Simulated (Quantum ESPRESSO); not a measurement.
## NaTlCl2 (invented, CuAu-ordered zincblende type): deformation potentials from strained cells

Aim: how do the band edges of NaTlCl2 (invented, CuAu-ordered zincblende type) move and split under small strains? The cell was relaxed beforehand at this level; its volume lies 9.8 % under that of the starting entry.

Calculated with Quantum ESPRESSO 7.5; DFT LDA, scalar-relativistic, plane waves, GBRV ultrasoft pseudopotentials.

## (1) Set-up

Symmetry: P-4m2, No. 115, tetragonal system. The conventional cell has a = 4.550 Å, b = 4.550 Å, c = 6.444 Å, α = 90.00°, β = 90.00°, γ = 90.00°. Na has 4 Cl at 2.63 Å nearest. Nearest to Tl lie 4 Cl at 2.96 Å. Nearest to Cl lie 2 Na at 2.63 Å and 2 Tl at 2.96 Å. Farther neighbours and most contacts between anions are not listed.

## (2) Ground state

The self-consistent density of the unstrained cell, on which its band runs build.

The input, scf.in:

```
&control
   calculation = 'scf'
   prefix = 'x'
   outdir = './tmp'
   pseudo_dir = './pseudo'
   tprnfor = .true.
   tstress = .true.
/
&system
   ibrav = 0
   nat = 4
   ntyp = 3
   ecutwfc = 45.0
   ecutrho = 270.0
   occupations = 'fixed'
   nbnd = 20
/
&electrons
   conv_thr = 1.0d-12
   mixing_beta = 0.7
   electron_maxstep = 100
/
ATOMIC_SPECIES
 Na     22.9898  Na.upf
 Tl    204.3800  Tl.upf
 Cl     35.4500  Cl.upf
CELL_PARAMETERS angstrom
     4.550387703    0.000000000    0.000000000
     0.000000000    4.550387703    0.000000000
     0.000000000    0.000000000    6.443850544
ATOMIC_POSITIONS crystal
 Na     0.000000000   0.000000000   0.000000000
 Tl     0.500000000   0.500000000   0.500000000
 Cl     0.000000000   0.500000000   0.205896582
 Cl     0.500000000   0.000000000   0.794103418
K_POINTS automatic
 6 6 4 0 0 0
```

Launch:

```console
$ OMP_NUM_THREADS=1 mpirun -n 4 pw.x -nk 4 -in scf.in > scf.out
```

What it wrote:

```text
Program PWSCF v.7.5

     This program is part of the open-source Quantum ESPRESSO suite
     for quantum simulation of materials; please cite
         "P. Giannozzi et al., J. Phys.:Condens. Matter 21 395502 (2009);
         "P. Giannozzi et al., J. Phys.:Condens. Matter 29 465901 (2017);
         "P. Giannozzi et al., J. Chem. Phys. 152 154105 (2020);
     in publications or presentations arising from this work. More details at

     Message from routine setup:
[...]
Computing stress (Cartesian axis) and pressure

     negative rho (up, down):  7.511E-02 0.000E+00
          total   stress  (Ry/bohr**3)                   (kbar)     P=       -0.57
  -0.00000407   0.00000000   0.00000000           -0.60        0.00        0.00
   0.00000000  -0.00000407   0.00000000            0.00       -0.60        0.00
   0.00000000   0.00000000  -0.00000339            0.00        0.00       -0.50

     Writing all to output data dir ./tmp/x.save/ :
     XML data file, charge density, pseudopotentials, collected wavefunctions

   JOB DONE.
[key lines of the parts left out:]
!    total energy              =    -306.92455690 Ry
convergence has been achieved in  13 iterations
```

Run time: 23 s. Hardware: 4 MPI ranks of Intel Xeon Platinum 8375C at 2.90GHz (Ice Lake), shared host; peak memory 0.17 GiB.

This step gave:

| Property | Result |
| --- | --- |
| free energy | -4175.9213 eV |
| energy per atom | -1043.9803 eV |
| volume per atom | 33.36 Å³ |
| pressure | -0.05667 GPa |
| gap on the ground-state mesh | 2.909 eV |

At this level the gap is 2.91 eV on the k-mesh of the self-consistent run, which can miss the band edges.

## (3) Curvature at the band edges

Central differences along 13 directions give the curvature at each extremum. Two step lengths are used, which the caption names.

The input, bands.in:

```
&control
  verbosity = 'high'
   calculation = 'bands'
   prefix = 'x'
   outdir = './tmp'
   pseudo_dir = './pseudo'
/
&system
  nbnd = 28
   ibrav = 0
   nat = 4
   ntyp = 3
   ecutwfc = 45.0
   ecutrho = 270.0
   occupations = 'fixed'
/
&electrons
  diago_full_acc = .true.
  diago_thr_init = 1.0d-9
   conv_thr = 1.0d-12
   mixing_beta = 0.7
   electron_maxstep = 100
/
ATOMIC_SPECIES
 Na     22.9898  Na.upf
 Tl    204.3800  Tl.upf
 Cl     35.4500  Cl.upf
CELL_PARAMETERS angstrom
     4.550387703    0.000000000    0.000000000
     0.000000000    4.550387703    0.000000000
     0.000000000    0.000000000    6.443850544
ATOMIC_POSITIONS crystal
 Na     0.000000000   0.000000000   0.000000000
 Tl     0.500000000   0.500000000   0.500000000
 Cl     0.000000000   0.500000000   0.205896582
 Cl     0.500000000   0.000000000   0.794103418
K_POINTS crystal
 212
   0.000000000  0.000000000 -0.500000000 1
   0.028968668  0.000000000 -0.500000000 1
   0.000000000  0.028968668 -0.500000000 1
   0.000000000  0.000000000 -0.458977173 1
   0.020483941  0.020483941 -0.500000000 1
   0.020483941 -0.020483941 -0.500000000 1
   0.020483941  0.000000000 -0.470992481 1
   0.020483941  0.000000000 -0.529007519 1
      [... 204 more points cut here ...]
```

Launch:

```console
$ OMP_NUM_THREADS=1 mpirun -n 4 pw.x -nk 4 -in bands.in > bands.out
```

What it wrote:

```text
[banner, memory and clock lines left out]
Program PWSCF v.7.5

     Atomic positions and unit cell read from directory:
     ./tmp/x.save/

     Message from routine setup:
     using ibrav=0 with symmetry is DISCOURAGED, use correct ibrav instead

     G-vector sticks info

     bravais-lattice index     =            0
     lattice parameter (alat)  =       8.5990  a.u.
     unit-cell volume          =     900.4070 (a.u.)^3
     number of atoms/cell      =            4
     number of atomic types    =            3
     number of electrons       =        36.00
[...]
10.1331  11.2267  11.2324  12.3154

          k = 0.0000 0.0290-0.3531 (  4576 PWs)   bands (ev):

[...]
10.1331  11.2267  11.2324  12.3154

          k = 0.0000 0.0000-0.3241 (  4574 PWs)   bands (ev):

[...]
10.1558  11.2482  11.2482  12.3196

     [... levels at further points cut ...]
          k = 0.1659-0.5335-0.0335 (  4584 PWs)   bands (ev):

[...]
-8.0590  -8.0057  -8.0050  -3.1821  -1.0035  -0.8760  -0.6956  -0.4474
    -0.3970   1.2814   4.8794   6.1143   6.7129   8.3924   8.9924   9.2090
    10.1809  10.4226  10.7529  12.2284

     XML data file, pseudopotentials, collected wavefunctions
```

Run time: 96 s. Hardware: 4 MPI ranks; peak memory 0.12 GiB; 6.4 min of CPU time.

This step gave:

```yaml
gap: 2.909 eV
least_direct_gap_at_the_extrema: 3.379 eV
```

Principal masses from central differences at 0.008 and 0.03 1/Å; none where several bands meet, where no mass tensor could be fitted or where the gap at the point is too small for a parabola; 0.04 and 0.08 1/Å away from Γ, extrapolated to zero step, since the plane-wave count jumps with k. Band extrema:

| band | point | k1 | k2 | k3 | valleys in the zone | degeneracy | E - E_VBM (eV) | direct gap there (eV) | m1 (m_e) | m2 (m_e) | m3 (m_e) | DOS mass of one valley (m_e) | conductivity mass (m_e) | non-parabolicity (1/eV) |
| --- | --- | --- | --- | --- | --- | --- | --- | --- | --- | --- | --- | --- | --- | --- |
| conduction | Z | 0 | 0 | 0.5 | 1 | 1 | 2.909 | 3.379 | 0.465 | 0.465 | 0.522 | 0.483 | 0.483 | - |
| conduction | M | -0.5 | -0.5 | 0 | 1 | 2 | 3.174 | 3.613 | - | - | - | - | - | - |
| valence | A | -0.5 | -0.5 | 0.5 | 1 | 1 | 0 | 3.898 | 0.971 | 1.51 | 1.51 | 1.3 | 1.27 | - |
| valence | (0.13,-0.5,0) | 0.1325 | -0.5 | 0 | 4 | 1 | -0.272 | 3.584 | 1.19 | 1.88 | 4.74 | 2.19 | 1.89 | - |

The refined gap is 2.909 eV, within a few meV of the value on the ground-state mesh. Spin–orbit coupling is left out, and with these heavy atoms it can move the edges and change the masses.

## (4) Ground state of the strained cell: uniform, +1 %

Uniform scaling of the cell gives the volume potentials and the stiffness against it.

The cell differs from the one that the last finished run ended in (a 4.550 → 4.596 Å, b 4.550 → 4.596 Å, c 6.444 → 6.508 Å).

The input, relax.in:

```
&control
   calculation = 'relax'
   prefix = 'x'
   outdir = './tmp'
   pseudo_dir = './pseudo'
   tprnfor = .true.
   tstress = .true.
   forc_conv_thr = 1.5d-04
   etot_conv_thr = 1.0d-06
   nstep = 40
/
&system
   ibrav = 0
   nat = 4
   ntyp = 3
   ecutwfc = 45.0
   ecutrho = 270.0
   occupations = 'fixed'
   nbnd = 20
/
&electrons
   conv_thr = 1.0d-10
   mixing_beta = 0.7
   electron_maxstep = 100
/
&ions
/
ATOMIC_SPECIES
 Na     22.9898  Na.upf
 Tl    204.3800  Tl.upf
 Cl     35.4500  Cl.upf
CELL_PARAMETERS angstrom
     4.595891580    0.000000000    0.000000000
     0.000000000    4.595891580    0.000000000
     0.000000000    0.000000000    6.508289049
ATOMIC_POSITIONS crystal
 Na     0.000000000   0.000000000   0.000000000
 Tl     0.500000000   0.500000000   0.500000000
 Cl     0.000000000   0.500000000   0.205896582
 Cl     0.500000000   0.000000000   0.794103418
K_POINTS automatic
 4 4 4 0 0 0
```

Launch:

```console
$ OMP_NUM_THREADS=1 mpirun -n 4 pw.x -nk 4 -in relax.in > relax.out
```

What it wrote:

```text
[banner, memory and clock lines left out]
Program PWSCF v.7.5

     Message from routine setup:
     using ibrav=0 with symmetry is DISCOURAGED, use correct ibrav instead

     G-vector sticks info

     bravais-lattice index     =            0
     lattice parameter (alat)  =       8.6850  a.u.
     unit-cell volume          =     927.6902 (a.u.)^3
     number of atoms/cell      =            4
     number of atomic types    =            3
     number of electrons       =        36.00
[...]
bfgs converged in   8 scf cycles and   7 bfgs steps
     (criteria: energy <  1.0E-06 Ry, force <  1.5E-04 Ry/Bohr)

     End of BFGS Geometry Optimization

     Final energy             =    -306.9240918635 Ry

     File ./tmp/x.bfgs deleted, as requested
Begin final coordinates

ATOMIC_POSITIONS (crystal)
[...]
Cl               0.0000000000        0.5000000000        0.2075702670
Cl               0.5000000000        0.0000000000        0.7924297330
End final coordinates

     XML data file, charge density, pseudopotentials, collected wavefunctions
[key lines of the parts left out:]
!    total energy              =    -306.92409186 Ry
convergence has been achieved in   7 iterations
```

It took 77 s on 4 MPI ranks; peak memory 0.18 GiB; 5.1 min of CPU time.

The steps of the relaxation:

| step | energy less that of the first step (eV) | largest force (eV/Å) |
| --- | --- | --- |
| 1 | 0.0000 | 0.0336 |
| 2 | 0.0000 | 0.0315 |
| 3 | -0.0001 | 0.0290 |
| 4 | -0.0002 | 0.0255 |
| 5 | -0.0002 | 0.0203 |
| 6 | -0.0003 | 0.0124 |
| 7 | -0.0004 | 0.0006 |
| 8 | -0.0004 | 0.0000 |

The atoms that moved most (Å):

| atom | dx | dy | dz | length |
| --- | --- | --- | --- | --- |
| Cl4 | 0.000 | 0.000 | -0.011 | 0.011 |
| Cl3 | 0.000 | 0.000 | 0.011 | 0.011 |

A gap read on the k-mesh alone can miss the band edges.

## (5) Strained cell: uniform, +1 %

The levels at the band extrema in this cell.

The input, bands.in:

```
&control
  verbosity = 'high'
   calculation = 'bands'
   prefix = 'x'
   outdir = './tmp'
   pseudo_dir = './pseudo'
/
&system
  nbnd = 26
   ibrav = 0
   nat = 4
   ntyp = 3
   ecutwfc = 45.0
   ecutrho = 270.0
   occupations = 'fixed'
/
&electrons
  diago_full_acc = .true.
  diago_thr_init = 1.0d-9
   conv_thr = 1.0d-10
   mixing_beta = 0.7
   electron_maxstep = 100
/
ATOMIC_SPECIES
 Na     22.9898  Na.upf
 Tl    204.3800  Tl.upf
 Cl     35.4500  Cl.upf
CELL_PARAMETERS angstrom
     4.595891580    0.000000000    0.000000000
     0.000000000    4.595891580    0.000000000
     0.000000000    0.000000000    6.508289049
ATOMIC_POSITIONS crystal
 Na     0.000000000   0.000000000   0.000000000
 Tl     0.500000000   0.500000000   0.500000000
 Cl     0.000000000   0.500000000   0.207570267
 Cl     0.500000000   0.000000000   0.792429733
K_POINTS crystal
 3
   0.000000000  0.000000000  0.500000000 1
   0.500000000  0.500000000  0.000000000 1
   0.500000000  0.500000000  0.500000000 1
```

Launch:

```console
$ OMP_NUM_THREADS=1 mpirun -n 4 pw.x -nk 4 -in bands.in > bands.out
```

What it wrote:

```text
[banner, memory and clock lines left out]
Program PWSCF v.7.5

     Atomic positions and unit cell read from directory:
     ./tmp/x.save/

     Message from routine setup:
     using ibrav=0 with symmetry is DISCOURAGED, use correct ibrav instead

     Message from routine divide_et_impera:
     suboptimal parallelization: some nodes have no k-points

     G-vector sticks info

     bravais-lattice index     =            0
     lattice parameter (alat)  =       8.6850  a.u.
     unit-cell volume          =     927.6902 (a.u.)^3
     number of atoms/cell      =            4
[...]
-48.3476 -20.8743 -20.8528 -20.8528 -12.3181 -12.2438  -8.3282  -8.3148
    -8.3148  -8.2935  -8.2765  -3.3307  -0.8881  -0.6016  -0.6016  -0.5202
    -0.5202   0.8309   4.2340   6.7399   6.7399   6.9570   7.7182   8.8457
     9.7934  10.9232

          k = 0.5000 0.5000 0.0000 (  4692 PWs)   bands (ev):

[...]
9.6663   9.6663

          k = 0.5000 0.5000 0.3531 (  4704 PWs)   bands (ev):

[...]
-8.2553  -8.2388  -8.2388  -3.3435  -1.3094  -1.1801  -0.8850  -0.8850
    -0.7461   1.2885   5.2198   5.2198   7.6510   7.8512   8.1092   8.1092
     9.2485   9.4287

     XML data file, pseudopotentials, collected wavefunctions
```

Elapsed: 3.6 s, on 4 MPI ranks; peak memory 0.15 GiB.

From the highest filled level of the list; bands 1 to 18 are filled. Levels at the listed points:

| k1 | k2 | k3 | band 16 (eV) | band 17 (eV) | band 18 (eV) | band 19 (eV) | band 20 (eV) | band 21 (eV) |
| --- | --- | --- | --- | --- | --- | --- | --- | --- |
| 0 | 0 | 0.5 | -1.809 | -1.809 | -0.4576 | 2.946 | 5.451 | 5.451 |
| 0.5 | 0.5 | 0 | -2.093 | -1.942 | -0.4066 | 3.246 | 3.246 | 6.254 |
| 0.5 | 0.5 | 0.5 | -2.174 | -2.034 | 0 | 3.931 | 3.931 | 6.362 |

## (6) Ground state of the strained cell: uniform, -1 %

The opposite sign, so that central differences cancel the even orders.

The cell differs from the one that the last finished run ended in (a 4.596 → 4.505 Å, b 4.596 → 4.505 Å, c 6.508 → 6.379 Å).

relax.in: that of step 4 with these lines changed.

```diff
@@ -32,5 +32,5 @@
 CELL_PARAMETERS angstrom
-     4.595891580    0.000000000    0.000000000
-     0.000000000    4.595891580    0.000000000
-     0.000000000    0.000000000    6.508289049
+     4.504883826    0.000000000    0.000000000
+     0.000000000    4.504883826    0.000000000
+     0.000000000    0.000000000    6.379412039
 ATOMIC_POSITIONS crystal
```

Launch:

```console
$ OMP_NUM_THREADS=1 mpirun -n 4 pw.x -nk 4 -in relax.in > relax.out
```

What it wrote:

```text
[banner, memory and clock lines left out]
Program PWSCF v.7.5

     Message from routine setup:
     using ibrav=0 with symmetry is DISCOURAGED, use correct ibrav instead

     G-vector sticks info

     bravais-lattice index     =            0
     lattice parameter (alat)  =       8.5130  a.u.
     unit-cell volume          =     873.6640 (a.u.)^3
     number of atoms/cell      =            4
     number of atomic types    =            3
     number of electrons       =        36.00
[...]
bfgs converged in   7 scf cycles and   6 bfgs steps
     (criteria: energy <  1.0E-06 Ry, force <  1.5E-04 Ry/Bohr)

     End of BFGS Geometry Optimization

     Final energy             =    -306.9239422774 Ry

     File ./tmp/x.bfgs deleted, as requested
Begin final coordinates

ATOMIC_POSITIONS (crystal)
[...]
Cl               0.0000000000        0.5000000000        0.2042990700
Cl               0.5000000000        0.0000000000        0.7957009300
End final coordinates

     XML data file, charge density, pseudopotentials, collected wavefunctions
[key lines of the parts left out:]
!    total energy              =    -306.92394228 Ry
convergence has been achieved in   8 iterations
```

Wall time 64 s (4 MPI ranks); peak memory 0.17 GiB.

The steps of the relaxation:

| step | energy less that of the first step (eV) | largest force (eV/Å) |
| --- | --- | --- |
| 1 | 0.0000 | 0.0371 |
| 2 | -0.0001 | 0.0344 |
| 3 | -0.0001 | 0.0312 |
| 4 | -0.0002 | 0.0266 |
| 5 | -0.0003 | 0.0197 |
| 6 | -0.0004 | 0.0094 |
| 7 | -0.0003 | 0.0000 |

The atoms that moved most (Å):

| atom | dx | dy | dz | length |
| --- | --- | --- | --- | --- |
| Cl4 | 0.000 | 0.000 | 0.010 | 0.010 |
| Cl3 | 0.000 | 0.000 | -0.010 | 0.010 |

The relaxed structure:

```cif
data_structure
_symmetry_space_group_name_H-M 'P 1'
_symmetry_Int_Tables_number 1
_cell_length_a 4.5049
_cell_length_b 4.5049
_cell_length_c 6.3794
_cell_angle_alpha 90.000
_cell_angle_beta 90.000
_cell_angle_gamma 90.000
_cell_volume 129.46
loop_
_atom_site_label
_atom_site_type_symbol
_atom_site_fract_x
_atom_site_fract_y
_atom_site_fract_z
_atom_site_occupancy
Na1 Na 0.00000 0.00000 0.00000 1
Tl2 Tl 0.50000 0.50000 0.50000 1
Cl3 Cl 0.00000 0.50000 0.20430 1
Cl4 Cl 0.50000 0.00000 0.79570 1
```

From the first step to the last the energy fell by 0.000 eV, and the largest move was 0.010 Å (Cl3 and 1 other atom alike).

## (7) Strained cell: uniform, -1 %

bands.in: that of step 5 with these lines changed.

```diff
@@ -28,5 +28,5 @@
 CELL_PARAMETERS angstrom
-     4.595891580    0.000000000    0.000000000
-     0.000000000    4.595891580    0.000000000
-     0.000000000    0.000000000    6.508289049
+     4.504883826    0.000000000    0.000000000
+     0.000000000    4.504883826    0.000000000
+     0.000000000    0.000000000    6.379412039
 ATOMIC_POSITIONS crystal
@@ -34,4 +34,4 @@
  Tl     0.500000000   0.500000000   0.500000000
- Cl     0.000000000   0.500000000   0.207570267
- Cl     0.500000000   0.000000000   0.792429733
+ Cl     0.000000000   0.500000000   0.204299070
+ Cl     0.500000000   0.000000000   0.795700930
 K_POINTS crystal
```

Launch:

```console
$ OMP_NUM_THREADS=1 mpirun -n 4 pw.x -nk 4 -in bands.in > bands.out
```

What it wrote:

```text
[banner, memory and clock lines left out]
Program PWSCF v.7.5

     Atomic positions and unit cell read from directory:
     ./tmp/x.save/

     Message from routine setup:
     using ibrav=0 with symmetry is DISCOURAGED, use correct ibrav instead

     Message from routine divide_et_impera:
     suboptimal parallelization: some nodes have no k-points

     G-vector sticks info

     bravais-lattice index     =            0
     lattice parameter (alat)  =       8.5130  a.u.
     unit-cell volume          =     873.6640 (a.u.)^3
     number of atoms/cell      =            4
[...]
-47.7965 -20.3322 -20.3101 -20.3101 -12.0105 -11.9132  -7.8524  -7.8372
    -7.8372  -7.8049  -7.7916  -2.9822  -0.5636  -0.2491  -0.2491  -0.1501
    -0.1501   1.3715   4.7228   7.3329   7.3329   7.4760   8.3300   9.2984
    10.4524  11.5688

          k = 0.5000 0.5000 0.0000 (  4464 PWs)   bands (ev):

[...]
10.3383  10.3824

          k = 0.5000 0.5000 0.3531 (  4472 PWs)   bands (ev):

[...]
-7.7665  -7.7468  -7.7468  -2.9709  -1.0453  -0.8909  -0.5623  -0.5623
    -0.3940   1.8547   5.7157   5.7157   8.3144   8.3229   8.6519   8.6519
     9.8291  10.2696

     XML data file, pseudopotentials, collected wavefunctions
```

It took 3.4 s on 4 MPI ranks; peak memory 0.15 GiB; 13 s of CPU time.

From the highest filled level of the list; bands 1 to 18 are filled. Levels at the listed points:

| k1 | k2 | k3 | band 16 (eV) | band 17 (eV) | band 18 (eV) | band 19 (eV) | band 20 (eV) | band 21 (eV) |
| --- | --- | --- | --- | --- | --- | --- | --- | --- |
| 0 | 0 | 0.5 | -2.005 | -2.005 | -0.4832 | 2.868 | 5.478 | 5.478 |
| 0.5 | 0.5 | 0 | -2.321 | -2.154 | -0.4745 | 3.095 | 3.095 | 6.357 |
| 0.5 | 0.5 | 0.5 | -2.417 | -2.249 | 0 | 3.861 | 3.861 | 6.46 |

[end of part 1 of 3]

[Launcher and loader lines and one remark on files are left out of these logs.]

[Logs are printed without paths, hosts, clocks, repeated set-up lines and the standing remarks that a program may print on its own settings, such as how far it seeks lower states.]

[Hosts, paths, dates, database ids (printed as entryN), source tags and the programs' standing remarks are cut or masked in the printed files.]
